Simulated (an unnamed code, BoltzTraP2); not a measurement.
# Cd2SeS (invented, CuAu-ordered zincblende type): deformation potentials from strained cells

Wanted: volume and shear deformation potentials of Cd2SeS (invented, CuAu-ordered zincblende type), with elastic constants from the same runs. The cell was relaxed beforehand at this level; its volume lies 3.4 % over that of the starting entry.

Calculated with the unnamed code; DFT PBE, scalar-relativistic, plane waves, PAW.

### 1. Starting point

It takes space group P-4m2 (No. 115, tetragonal). The conventional cell has a = 4.288 Å, b = 4.288 Å, c = 6.054 Å, α = 90.00°, β = 90.00°, γ = 90.00°. Nearest to S lie 4 Cd at 2.58 Å. Se has 4 Cd at 2.67 Å nearest. Nearest to Cd lie 2 S at 2.58 Å and 2 Se at 2.67 Å. Farther neighbours and most contacts between anions are not listed.

### 2. Tighter thresholds

The runs that follow take small differences, which need a base closer to rest than an ordinary relaxation gives.

Contents of input.yaml:

```yaml
crystal:
  lattice:
    - [4.2875434585, 0.0, 0.0]
    - [0.0, 4.2875434585, 0.0]
    - [0.0, 0.0, 6.0543513326]
  atoms:
    - { symbol: S, position: [0.0, 0.0, 0.0] }
    - { symbol: Se, position: [0.5, 0.5, 0.5] }
    - { symbol: Cd, position: [0.0, 0.5, 0.2379895273] }
    - { symbol: Cd, position: [0.5, 0.0, 0.7620104727] }
kpoints:
  mp_grid: { grid: [6, 6, 6] }
hamiltonian:
  xc: pbe
scf:
  occupations: { method: fixed }
output:
  forces: true
  stress: true
  eigenvalues: true
relax:
  adjacent_minimum: "off"
  f_tol: 0.001
  max_steps: 60
  cell: { stress_tol: 0.01 }
```

Started as:

```sh
dft run input.yaml --threads 2 --pin off --max-ram 5120MiB --backend cpu --events-out ev --progress --plain --runs-dir out
```

Numbers of over 12 decimals in the logs are rounded to 6 here.

Log:

```text
Engine: dft, x86_64-unknown-linux-gnu
Pseudopotentials: kind: paw
Pseudopotential: S, paw, valence charge 6, recommended cutoff 420 eV (normal), S.paw
Pseudopotential: Se, paw, valence charge 16, recommended cutoff 420 eV (normal), Se.paw
Pseudopotential: Cd, paw, valence charge 20, recommended cutoff 420 eV (normal), Cd.paw
Functional definition: PBE
  parameter kappa = 0.804
[...]
F+E_penalty+E_count = -22882.59884829 eV   max|allowed force component| = 5.006e-4 eV/Å   (the final SCF, on the basis selected at the relaxed cell)
  cell:  # Å, volume = 111.3061 Å³
    - [4.287100, 0.0, 0]
    - [0.0, 4.287100, 0.0]
    - [0, 0.0, 6.056083]
  atoms:
    - { symbol: S, position: [0, 0.0, 0.0] }
    - { symbol: Se, position: [0.5, 0.5, 0.500000] }
    - { symbol: Cd, position: [0, 0.5, 0.237972] }
    - { symbol: Cd, position: [0.5, 0.0, 0.762028] }
[key lines of the parts left out:]
SCF converged after 7 iterations
Free energy (F): -22882.598848 eV
Fermi energy:    6.544103 eV
P = ⅓ Tr σ = -0.0011 GPa (-0.011 kbar)
```

The job ended after 33 s (2 threads of Intel Xeon Platinum 8259CL at 2.50GHz (Skylake/Cascade Lake), shared host; peak memory 0.52 GiB; 64 s of CPU time).

Little changed from the start: no atom moved by 0.005 Å and no cell edge by 0.1 %.

This step gave:

```
free energy                         : -22882.5988 eV
pressure                            : -0.001126 GPa
energy per atom                     : -5720.6497 eV
volume per atom                     : 27.83 Å³
VBM k                               : 0, 0, 0
CBM k                               : 0, 0, 0
gap on the ground-state mesh        : 0.7106 eV
direct gap on the ground-state mesh : 0.7106 eV
```

### 3. Effective masses

The curvature is taken from levels at small steps around each extremum, in 13 directions and at two step lengths.

Contents of input.yaml:

```yaml
crystal:
  lattice:
    - [4.2870995362, 0.0, 0.0]
    - [0.0, 4.2870995362, 0.0]
    - [0.0, 0.0, 6.056082642]
  atoms:
    - { symbol: S, position: [0.0, 0.0, 0.0] }
    - { symbol: Se, position: [0.5, 0.5, 0.5] }
    - { symbol: Cd, position: [0.0, 0.5, 0.2379723589] }
    - { symbol: Cd, position: [0.5, 0.0, 0.7620276411] }
kpoints:
  mp_grid: { grid: [6, 6, 6] }
hamiltonian:
  xc: pbe
scf:
  occupations: { method: gaussian, width: 0.01 }
  n_extra_bands: 10
output:
  eigenvalues: true
  eigenstates:
    kpoints:
      - [0.0, 0.0, 0.0]
      - [0.005458505, 0.0, 0.0]
      - [0.0, 0.005458505, 0.0]
      - [0.0, 0.0, 0.007710844]
      - [0.003859746, 0.003859746, 0.0]
      - [0.003859746, -0.003859746, 0.0]
      - [0.003859746, 0.0, 0.00545239]
      - [0.003859746, 0.0, -0.00545239]
      [... 151 more points cut here ...]
checkpoint:
  read: start.run
  write: ck
  compress: false
  write_wavefunctions: false
  write_every: 100000
```

Log:

```text
Warning: checkpoint.read: basis.xc_grid differs: saved 2, current 1 (points along each axis for each point of the dense box; where the key is left out runs that use forces, runs that use the stress, dielectric runs by a finite field, finite-displacement phonons, runs of phonons.displacement_patterns under a GGA or a meta-GGA, phonons by method: dfpt, dielectric runs by the response, runs on support functions, runs on [...]
[...]
--- Band table (eV; the first three rows and the last of 40) ---
  k-point 0: bands = [... 27 lower, 4.7807, 6.5001, 6.5441, 6.5441, 7.2547, 9.9517, 10.4805, 12.7494, ... 6 higher]
  k-point 1: bands = [... 27 lower, 4.8713, 5.8319, 6.4107, 6.4107, 7.9791, 10.0461, 10.5070, 12.4108, ... 6 higher]
  k-point 2: bands = [... 27 lower, 5.1135, 5.1135, 6.0872, 6.0872, 8.9689, 10.1811, 10.6095, 11.7247, ... 6 higher]
  k-point 39: bands = [... 27 lower, 4.4070, 4.4929, 4.4929, 4.5651, 11.4800, 11.4800, 11.7953, 11.8773, ... 6 higher]
[key lines of the parts left out:]
SCF converged after 2 iterations
Free energy (F): -22882.598923 eV
Fermi energy:    6.899455 eV
```

Run time: 36 s. Hardware: 2 threads; peak memory 0.66 GiB.

This step gave:

```
free energy                     : -22882.5989 eV
gap                             : 0.7106 eV
least direct gap at the extrema : 0.7106 eV
```

Principal masses from central differences at 0.008 and 0.03 1/Å; none where several bands meet, where no mass tensor could be fitted or where the gap at the point is too small for a parabola. Band extrema:

| band | point | k1 | k2 | k3 | valleys in the zone | degeneracy | E - E_VBM (eV) | direct gap there (eV) | m1 (m_e) | m2 (m_e) | m3 (m_e) | DOS mass of one valley (m_e) | conductivity mass (m_e) | non-parabolicity (1/eV) |
| --- | --- | --- | --- | --- | --- | --- | --- | --- | --- | --- | --- | --- | --- | --- |
| conduction | Γ | 0 | 0 | 0 | 1 | 1 | 0.7106 | 0.7106 | 0.0801 | 0.0801 | 0.0826 | 0.0809 | 0.0809 | 1.3 |
| valence | Γ | 0 | 0 | 0 | 1 | 2 | 0 | 0.7106 | - | - | - | - | - | - |
| valence | R | 0 | -0.5 | -0.5 | 2 | 1 | -0.4444 | 2.932 | 0.229 | 3.04 | 18.3 | 2.34 | 0.632 | - |

The refined gap is 0.711 eV, within a few meV of the value on the ground-state mesh.

### 4. Strained cell: uniform, +0.5 %

Uniform scaling of the cell gives the volume potentials and the stiffness against it.

The cell differs from the one that the last finished run ended in (a 4.287 → 4.309 Å, b 4.287 → 4.309 Å, c 6.056 → 6.086 Å).

Contents of input.yaml:

```yaml
crystal:
  lattice:
    - [4.3085350339, 0.0, 0.0]
    - [0.0, 4.3085350339, 0.0]
    - [0.0, 0.0, 6.0863630553]
  atoms:
    - { symbol: S, position: [0.0, 0.0, 0.0] }
    - { symbol: Se, position: [0.5, 0.5, 0.5] }
    - { symbol: Cd, position: [0.0, 0.5, 0.2379723589] }
    - { symbol: Cd, position: [0.5, 0.0, 0.7620276411] }
kpoints:
  mp_grid: { grid: [6, 6, 4] }
hamiltonian:
  xc: pbe
scf:
  occupations: { method: gaussian, width: 0.01 }
  n_extra_bands: 8
output:
  forces: true
  stress: true
  eigenvalues: true
  eigenstates: { kpoints: [[0.0, 0.0, 0.0], [0.0, 0.0, 0.0]] }
  write_potential: true
  volumetric_format: npy
relax:
  adjacent_minimum: "off"
  f_tol: 0.002
  max_steps: 30
```

Log:

```text
[...]
k-point 29: bands = [... 27 lower, 4.2697, 4.3435, 4.3435, 4.4232, 11.2157, 11.2157, 11.5972, 11.6761, ... 4 higher]
--- Relaxed structure (3 steps of the walk, 3 accepted, 0 SCFs on fresh bases) ---
  F+E_penalty+E_count = -22882.59446941 eV   max|allowed force component| = 7.765e-6 eV/Å
  atoms:
    - { symbol: S, position: [0, 0.0, 0.0] }
    - { symbol: Se, position: [0.5, 0.5, 0.5] }
    - { symbol: Cd, position: [0, 0.5, 0.238100] }
    - { symbol: Cd, position: [0.5, 0.0, 0.761900] }
[key lines of the parts left out:]
SCF converged after 4 iterations
Free energy (F): -22882.594469 eV
Fermi energy:    6.684407 eV
P = ⅓ Tr σ = -0.7083 GPa (-7.083 kbar)
```

The job ended after 24 s (2 threads; peak memory 0.5 GiB).

Hardly anything moved in the relaxation; the energy changed by under 0.2 meV an atom.

From the run's Fermi level; bands 1 to 31 are filled. Levels at the listed points:

| k1 | k2 | k3 | band 29 (eV) | band 30 (eV) | band 31 (eV) | band 32 (eV) | band 33 (eV) | band 34 (eV) |
| --- | --- | --- | --- | --- | --- | --- | --- | --- |
| 0 | 0 | 0 | -0.3829 | -0.3397 | -0.3397 | 0.3396 | 3.091 | 3.574 |
| 0 | 0 | 0 | -0.3829 | -0.3397 | -0.3397 | 0.3396 | 3.091 | 3.574 |

The pressure is -0.71 GPa.

### 5. Strained cell: uniform, -0.5 %

The same strain reversed: the difference of the two runs gives the linear term.

The cell differs from the one that the last finished run ended in (a 4.309 → 4.266 Å, b 4.309 → 4.266 Å, c 6.086 → 6.026 Å).

input.yaml: that of step 4 with these lines changed.

```diff
@@ -2,5 +2,5 @@
   lattice:
-    - [4.3085350339, 0.0, 0.0]
-    - [0.0, 4.3085350339, 0.0]
-    - [0.0, 0.0, 6.0863630553]
+    - [4.2656640385, 0.0, 0.0]
+    - [0.0, 4.2656640385, 0.0]
+    - [0.0, 0.0, 6.0258022288]
   atoms:
```

Log:

```text
[...]
Crystal: 4 atoms, lattice volume = 109.645 Å³
Basis set: ecut = 420 eV, 2157 PW (Γ), exchange–correlation on 60×60×90 points (8 copies of the dense FFT grid, shifted against one another)
Bands: 39, of which v1, the nominal top of the filled ones, is band 31 counted from 1 (30 counted from 0)
Symmetry: 8 space group operations
[...]
k-point 29: bands = [... 27 lower, 4.5484, 4.6462, 4.6462, 4.7104, 11.7493, 11.7493, 11.9971, 12.0838, ... 4 higher]
--- Relaxed structure (3 steps of the walk, 3 accepted, 0 SCFs on fresh bases) ---
  F+E_penalty+E_count = -22882.59437980 eV   max|allowed force component| = 1.036e-5 eV/Å
  atoms:
    - { symbol: S, position: [0, 0.0, 0] }
    - { symbol: Se, position: [0.5, 0.5, 0.5] }
    - { symbol: Cd, position: [0, 0.5, 0.237871] }
    - { symbol: Cd, position: [0.5, 0.0, 0.762129] }
[key lines of the parts left out:]
SCF converged after 4 iterations
Free energy (F): -22882.594380 eV
Fermi energy:    7.119656 eV
P = ⅓ Tr σ = 0.7574 GPa (7.574 kbar)
```

The job ended after 21 s (2 threads; peak memory 0.46 GiB; 40 s of CPU time).

Hardly anything moved in the relaxation; the energy changed by under 0.2 meV an atom.

From the run's Fermi level; bands 1 to 31 are filled. Levels at the listed points:

```csv
k1,k2,k3,band 29 (eV),band 30 (eV),band 31 (eV),band 32 (eV),band 33 (eV),band 34 (eV)
0,0,0,-0.4151,-0.371,-0.371,0.3709,3.013,3.587
0,0,0,-0.4151,-0.371,-0.371,0.3709,3.013,3.587
```

The pressure is 0.76 GPa.

### 6. Strained cell: along x, +0.5 %

A stretch along x gives the potentials and stresses for that axis.

The cell differs from the one that the last finished run ended in (a 4.266 → 4.309 Å, b 4.266 → 4.287 Å, c 6.026 → 6.056 Å).

input.yaml: that of step 5 with these lines changed.

```diff
@@ -2,5 +2,5 @@
   lattice:
-    - [4.2656640385, 0.0, 0.0]
-    - [0.0, 4.2656640385, 0.0]
-    - [0.0, 0.0, 6.0258022288]
+    - [4.3085350339, 0.0, 0.0]
+    - [0.0, 4.2870995362, 0.0]
+    - [0.0, 0.0, 6.056082642]
   atoms:
```

Log:

```text
[...]
Crystal: 4 atoms, lattice volume = 111.863 Å³
Basis set: ecut = 420 eV, 2173 PW (Γ), exchange–correlation on 60×60×90 points (8 copies of the dense FFT grid, shifted against one another)
Bands: 39, of which v1, the nominal top of the filled ones, is band 31 counted from 1 (30 counted from 0)
Symmetry: 4 space group operations
[...]
--- Relaxed structure (4 steps of the walk, 4 accepted, 0 SCFs on fresh bases) ---
  F+E_penalty+E_count = -22882.59755873 eV   max|allowed force component| = 2.484e-4 eV/Å
  atoms:
    - { symbol: S, position: [0, 0, -0.000482043] }
    - { symbol: Se, position: [0.5, 0.500000, 0.499501] }
    - { symbol: Cd, position: [0, 0.500000, 0.238493] }
    - { symbol: Cd, position: [0.5, 0, 0.762488] }
[key lines of the parts left out:]
SCF converged after 4 iterations
Free energy (F): -22882.597559 eV
Fermi energy:    6.831010 eV
P = ⅓ Tr σ = -0.2442 GPa (-2.442 kbar)
```

It took 42 s on 2 threads; peak memory 0.53 GiB; 81 s of CPU time.

No atom moved by 0.005 Å in the relaxation.

From the run's Fermi level; bands 1 to 31 are filled. Levels at the listed points:

```
k1  k2  k3  band 29 (eV)  band 30 (eV)  band 31 (eV)  band 32 (eV)  band 33 (eV)  band 34 (eV)
 0   0   0       -0.3926       -0.3665       -0.3463        0.3463         3.054         3.565
 0   0   0       -0.3926       -0.3665       -0.3463        0.3463         3.054         3.565
```

### 7. Strained cell: along x, -0.5 %

The same strain reversed: the difference of the two runs gives the linear term.

The cell differs from the one that the last finished run ended in (a 4.309 → 4.266 Å).

input.yaml: that of step 6 with these lines changed.

```diff
@@ -2,3 +2,3 @@
   lattice:
-    - [4.3085350339, 0.0, 0.0]
+    - [4.2656640385, 0.0, 0.0]
     - [0.0, 4.2870995362, 0.0]
```

Log:

```text
[...]
Crystal: 4 atoms, lattice volume = 110.750 Å³
Basis set: ecut = 420 eV, 2169 PW (Γ), exchange–correlation on 60×60×90 points (8 copies of the dense FFT grid, shifted against one another)
Bands: 39, of which v1, the nominal top of the filled ones, is band 31 counted from 1 (30 counted from 0)
Symmetry: 4 space group operations
[...]
--- Relaxed structure (4 steps of the walk, 4 accepted, 0 SCFs on fresh bases) ---
  F+E_penalty+E_count = -22882.59759731 eV   max|allowed force component| = 1.229e-3 eV/Å
  atoms:
    - { symbol: S, position: [1.2496953265060068e-19, 0.0, 0.000528564] }
    - { symbol: Se, position: [0.500000, 0.5, 0.500496] }
    - { symbol: Cd, position: [-1.2130988436644648e-19, 0.5, 0.237459] }
    - { symbol: Cd, position: [0.500000, 0.0, 0.761516] }
[key lines of the parts left out:]
SCF converged after 2 iterations
Free energy (F): -22882.597597 eV
Fermi energy:    6.979106 eV
P = ⅓ Tr σ = 0.2446 GPa (2.446 kbar)
```

Elapsed: 46 s, on 2 threads; peak memory 0.53 GiB; 89 s of CPU time.

No atom moved by 0.005 Å in the relaxation.

From the run's Fermi level; bands 1 to 31 are filled. Levels at the listed points:

```csv
k1,k2,k3,band 29 (eV),band 30 (eV),band 31 (eV),band 32 (eV),band 33 (eV),band 34 (eV)
0,0,0,-0.416,-0.3746,-0.3538,0.3538,3.035,3.593
0,0,0,-0.416,-0.3746,-0.3538,0.3538,3.035,3.593
```

(Part 1 of 2 ends here.)

[Launcher and loader lines and one remark on files are left out of these logs.]

[Logs are printed without paths, hosts, clocks, repeated set-up lines and the standing remarks that a program may print on its own settings, such as how far it seeks lower states.]

[Hosts, paths, dates, database ids (printed as entryN), source tags and the programs' standing remarks are cut or masked in the printed files.]
